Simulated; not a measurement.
# Screening length and gate capacitance of an AA-stacked 1T-SnS₂ bilayer from the polarisability of its monolayer

A designer who places a few sheets of SnS₂ between two gates needs their capacitance. The usual formula asks for a permittivity and a thickness, but two sheets have no sharp thickness. The polarisability of one free sheet offers a way round this. The first attempt below contains an error in the capacitance, which is found and corrected further on.

## From Gauss's law to a length

Let the gates be ideal charge planes at z = 0 and z = d, with charges +σ and −σ per area. Averaged over the plane of the sheets, Gauss's law between the gates is dD/dz = 0, so that everywhere

D = ε₀F(z) + P(z) = σ

Here F is the field and P the polarisation. With F₀ = σ/ε₀, the voltage is

V = ∫₀ᵈ F dz = F₀d − (1/ε₀) ∫₀ᵈ P dz

The bound charge is −dP/dz. Its dipole per area, for a sheet outside which P vanishes, follows by integration by parts:

p/A = −∫ z (dP/dz) dz = ∫ P dz

Each sheet therefore lowers the voltage by p/(ε₀A). For small fields p = αF₀, and the drop is F₀ℓ, with

ℓ = α/(ε₀A)

A uniformly polarised sheet makes no field outside itself, so its neighbour still feels F₀. If stacking also leaves each sheet's α unchanged, which is the main approximation, the lengths add:

V = F₀(d − Σℓᵢ)

C/A = σ/V = ε₀/(d − Σℓᵢ)

This is the rule for capacitors in series. A uniform slab of thickness T and permittivity ε has P = σ(1 − 1/ε), hence

ℓ = T(1 − 1/ε)

The separate values of T and ε depend on where the slab is said to end; ℓ does not.

## The data and the first attempt

| quantity | symbol | value | unit | origin |
| --- | --- | --- | --- | --- |
| dipole of a cell per unit field along the normal, free 1T-SnS₂ monolayer, atoms held, small fields | α_a | 0.3076 | e Å²/V | computed [1] |
| area of its cell | A_a | 11.64 | Å² | computed [1] |
| distance between the outermost atomic planes of the stack | t | 8.778 | Å | computed [1] |
| area of the stack's cell | A_s | 11.65 | Å² | computed [1] |
| distance between the mid-planes of neighbouring sheets | d_12 | 5.815 | Å | computed [2] |
| gap of the stack along its band path | E_g | 1.517 | eV | computed [2] |
| distance from the outermost atoms to each gate's charge plane | g | 5 | Å | chosen condition |
| relative permittivity of SiO₂ in the definition of the equivalent oxide thickness | ε_ox | 3.9 | – | convention |

[1] Computed: unnamed code, plane-wave DFT, PBE-D3(BJ), built-in PAW; response to a field along the normal, atoms held.

[2] Computed: unnamed code, plane-wave DFT, PBE-D3(BJ), built-in PAW.

Constants: ε_0 = 8.8542×10⁻¹² F/m; e = 1.6022×10⁻¹⁹ C.

The computed gap means that the undoped stack has no free carriers to screen a small field, as the derivation requires.

The vacuum permittivity in units suited to the polarisability is

ε̃₀ = (8.8542×10⁻¹² F/m)/(1.6022×10⁻¹⁹ C) × 10⁻¹⁰ m/Å = 0.005526 e/(V Å)

For one sheet,

ℓₐ = αₐ/(ε̃₀Aₐ) = 0.3076/(0.005526 × 11.64) = 4.782 Å

and for two,

ℓ = 2ℓₐ = 2 × 4.782 = 9.564 Å

The stack fills the space between the gates, so its thickness t is taken for d. The difference between t and ℓ is then the thickness of vacuum with the same capacitance:

C/A = ε₀/|t − ℓ| = (8.8542×10⁻¹² F/m)/(|8.778 − 9.564| × 10⁻¹⁰ m) × 100 = 11.26 µF/cm²

The factor 100 converts F/m² to µF/cm².

## The sign that was hidden

The derivation contains no absolute value. Without it,

t − ℓ = 8.778 − 9.564 = −0.786 Å

The voltage would oppose the charge that causes it, and the capacitor would charge itself without a battery.

The screening length is sound; the fault lies in the thickness. The length t runs only between the outermost nuclei, while the electrons that screen the field reach beyond them. The slab formula says the same: for any ε above 1, T must exceed ℓ, so t cannot be the slab's thickness. Moreover, the voltage integral runs from gate to gate. The gaps of width g between the outer atoms and the charge planes are capacitors in series with the stack, and they were left out.

## The corrected capacitance

The distance between the gates is

d = t + 2g = 8.778 + 2 × 5 = 18.78 Å

and the vacuum-equivalent thickness is

dᵥ = d − ℓ = 18.78 − 9.564 = 9.216 Å

This gives

C/A = ε₀/dᵥ = (8.8542×10⁻¹² F/m)/(9.216×10⁻¹⁰ m) × 100 = 0.9607 µF/cm²

An oxide layer of the same capacitance satisfies εₒₓ/EOT = 1/dᵥ, so the equivalent oxide thickness is

EOT = εₒₓdᵥ = 3.9 × 9.216 Å/(10 Å/nm) = 3.59 nm

The effective permittivity of the whole space between the gates is

ε_eff = d/dᵥ = 18.78/9.216 = 2.04

This is lower than that of SiO₂, which is why the equivalent oxide is thicker than the actual spacing. The capacitance and the EOT depend strongly on the chosen gaps: widening each by 1 Å adds 2 Å to dᵥ, about a fifth.

One variant tests the choice of cell area. With each dipole spread over the stack's own cell,

ℓ′ = 2αₐ/(ε̃₀Aₛ) = 2 × 0.3076/(0.005526 × 11.65) = 9.556 Å

| step | symbol | value | unit |
| --- | --- | --- | --- |
| vacuum permittivity in e/(V Å) | ε~_0 | 0.005526 | e/(V Å) |
| screening length of the 1T-SnS₂ monolayer | ℓ_a | 4.782 | Å |
| screening length of the stack | ℓ | 9.564 | Å |
| distance between the gates | d | 18.78 | Å |
| vacuum-equivalent thickness | d_v | 9.216 | Å |
| capacitance per area | C/A | 0.9607 | µF/cm² |
| equivalent oxide thickness | EOT | 3.59 | nm |
| effective permittivity of the space between the gates | ε_eff | 2.04 | – |
| the same with each dipole spread over the stack's own cell | ℓ' | 9.556 | Å |

## Against the whole stack

The reference is a calculation at the same PBE-D3(BJ) level, in which the complete bilayer is placed in a uniform field with its atoms held. It tests the addition of the sheets, not the functional. The reference capacitance uses the same gates and the stack's own ℓ, so it is not a second independent test.

| quantity | estimate | reference | unit | estimate less reference |
| --- | --- | --- | --- | --- |
| screening length; reference: the whole stack in a field, dipole per area over ε₀ times the field | 9.564 | 9.738 (a) | Å | −0.17 (−1.8 %) |
| screening length with the stack's cell area | 9.556 | 9.738 (a) | Å | −0.18 (−1.9 %) |
| capacitance per area; reference: the same gates with the stack's own screening length | 0.9607 | 0.9792 (a) | µF/cm² | −0.018 (−1.9 %) |

(a) Full calculation, as in [1].

The sum of the free sheets falls short by 0.17 Å. The change of cell area is shown not to be the cause: it moves the estimate by only 0.008 Å, and away from the reference. A likelier cause, argued rather than shown, is overlap between the sulfur orbitals that face each other. It lets charge move across the van der Waals gap, a response that no free sheet has and that has the right sign.

The relative error in C is the error in ℓ divided by dᵥ. Here ℓ and dᵥ are nearly equal, so the percentage error hardly grows on the way to the capacitance.

For a real device two further effects matter. At low frequency the ions also move, which raises ℓ and C; in a compound with polar bonds this part need not be small. PBE, in contrast, usually makes electrons somewhat too polarisable. From the slab formula, dℓ = T dε/ε², at fixed T. Taking T = d₁₂ for one sheet gives ε near 6, and an excess of 10 % in ε then raises ℓ by only about 2 %. A real metal gate could also exchange charge with the stack, which ideal charge planes cannot describe.

## A rule of thumb

For weakly bound, insulating sheets, add the screening lengths of the free sheets and subtract the sum from the full distance between the gates' charge planes, never from the span of the atoms. For this bilayer, with the gaps chosen here, the rule agrees with the full calculation of the electronic capacitance to about 2 %.

The rule weakens as sheets replace vacuum. At the present spacing, each further sheet adds only

d₁₂ − ℓₐ = 5.815 − 4.782 = 1.033 Å

to dᵥ. If every new interface brings the same shortfall of 0.17 Å, the error is about a sixth of that increment, and the capacitance of a thick stack with narrow gaps would be underestimated by nearly as large a share. The rule also fails where sheets bond strongly, carry free charge or meet fields beyond the linear range.

Measured cost of this study's runs, whether or not they are used above (PBE-D3(BJ), SnS2, k-mesh 18×18×1, cutoff 420 eV), on shared hosts:

| run | atoms | hardware | runs | wall time |
| --- | --- | --- | --- | --- |
| SCF, bands and DOS | 6 | 2 threads of Arm Neoverse N1 | 1 | 64 s |
| SCF and bands | 6 | 2 threads of Arm Neoverse N1 | 4 | 63 to 69 s each |
| SCF, bands and DOS | 3 | 2 threads of AMD EPYC 9R45 (Zen 5) | 1 | 3.8 s |
| SCF and bands | 3 | 2 threads of AMD EPYC 9R45 (Zen 5) | 2 | 4.1 s each |
